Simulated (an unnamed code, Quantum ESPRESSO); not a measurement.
**GaAs (001), zinc blende: a film clamped to its substrate**

A thin film takes the in-plane lattice of its substrate and is free along the normal. How do the free axis and the stress follow the misfit? The strained cell has c along the film normal; unstrained it is a = 4.0028 Å, b = 4.0028 Å, c = 5.6608 Å, α = 90.00°, β = 90.00°, γ = 90.00°, with 4 atoms.

Calculated with Quantum ESPRESSO 7.5, PBEsol, PseudoDojo 0.4.1 norm-conserving potentials, cutoff 1170 eV, Fermi–Dirac smearing 0.02 eV, k-mesh 7×7×5, no spin polarisation, no spin-orbit coupling.

Relaxed positions at 0 %:

```
atom       x       y       z
  As  0.5000  0.0000  0.7500
  As  0.0000  0.5000  0.2500
  Ga  0.0000  0.0000  0.0000
  Ga  0.5000  0.5000  0.5000
```

| ε∥ (%) | a (Å) | c (Å) | ε⊥ (%) | σ (GPa, tension positive) |
| --- | --- | --- | --- | --- |
| −3 | 3.8827 | 5.8066 | 2.576 | −3.92 |
| −1 | 3.9628 | 5.7066 | 0.810 | −1.27 |
| 0 | 4.0028 | 5.6579 | −0.051 | −0.06 |
| 1 | 4.0428 | 5.6056 | −0.975 | 1.04 |
| 2 | 4.0829 | 5.5536 | −1.894 | 2.06 |
| 3 | 4.1229 | 5.5023 | −2.800 | 2.95 |

**Question.** A film of this kind shows the reflection with d = c/4 at 2θ = 64.713° (Cu Kα1, λ = 1.5406 Å). What are its in-plane strain and stress?

Least squares with y = y0 + y1 ε + y2 ε² (ε in %) gives ε⊥ = −0.070 + (−0.8967) ε + (−0.0050) ε² and σ = −0.06 + (1.147) ε + (−0.047) ε² GPa. The linear terms put the ratio of free to applied strain at −0.897 and the biaxial modulus at 115 GPa.

Bragg's law gives c = 4λ/(2 sin θ) = 5.7573 Å, so ε⊥ = 1.704 %. Solving the quadratic for the root near zero gives ε∥ = −2.00 % and σ = −2.54 GPa. The run was made at −2 % and its stress is −2.55 GPa.

For a cubic crystal strained in (001), ε⊥/ε∥ = −R with R = 2C12/C11, the modulus is C11 + C12 − 2C12²/C11 = C11(1 + R/2 − R²/2), so C11 = 110 GPa and C12 = 49 GPa.

The negative ε² term means that the crystal stiffens in compression and softens in tension.

The same fit over all rows at other levels or in other programs gives the strain ratio = −0.898 with PBEsol (Quantum ESPRESSO, GBRV), −0.911 with LDA (Quantum ESPRESSO, GBRV) and −0.896 with PBEsol (unnamed code).

Wall times in the study that this comes from, which may hold more runs than are used here (GaAs), on shared hosts:

| program | run | level | atoms | k-mesh | cutoff | hardware | runs | wall time |
| --- | --- | --- | --- | --- | --- | --- | --- | --- |
| unnamed code | cell relaxation | PBEsol | 2 | 9×9×9 | 600 eV | 8 threads of Arm Neoverse V1 | 1 | 3.6 s |
| unnamed code | cell relaxation and bands | PBEsol | 4 | 7×7×5 | 600 eV | 8 threads of Arm Neoverse V1 | 6 | 11 to 14 s each |
| unnamed code | cell relaxation | PBEsol | 4 | 7×7×5 | 600 eV | 8 threads of Arm Neoverse V1 | 1 | 9.4 s |

[Logs are printed without paths, hosts, clocks, repeated set-up lines and the standing remarks that a program may print on its own settings, such as how far it seeks lower states.]
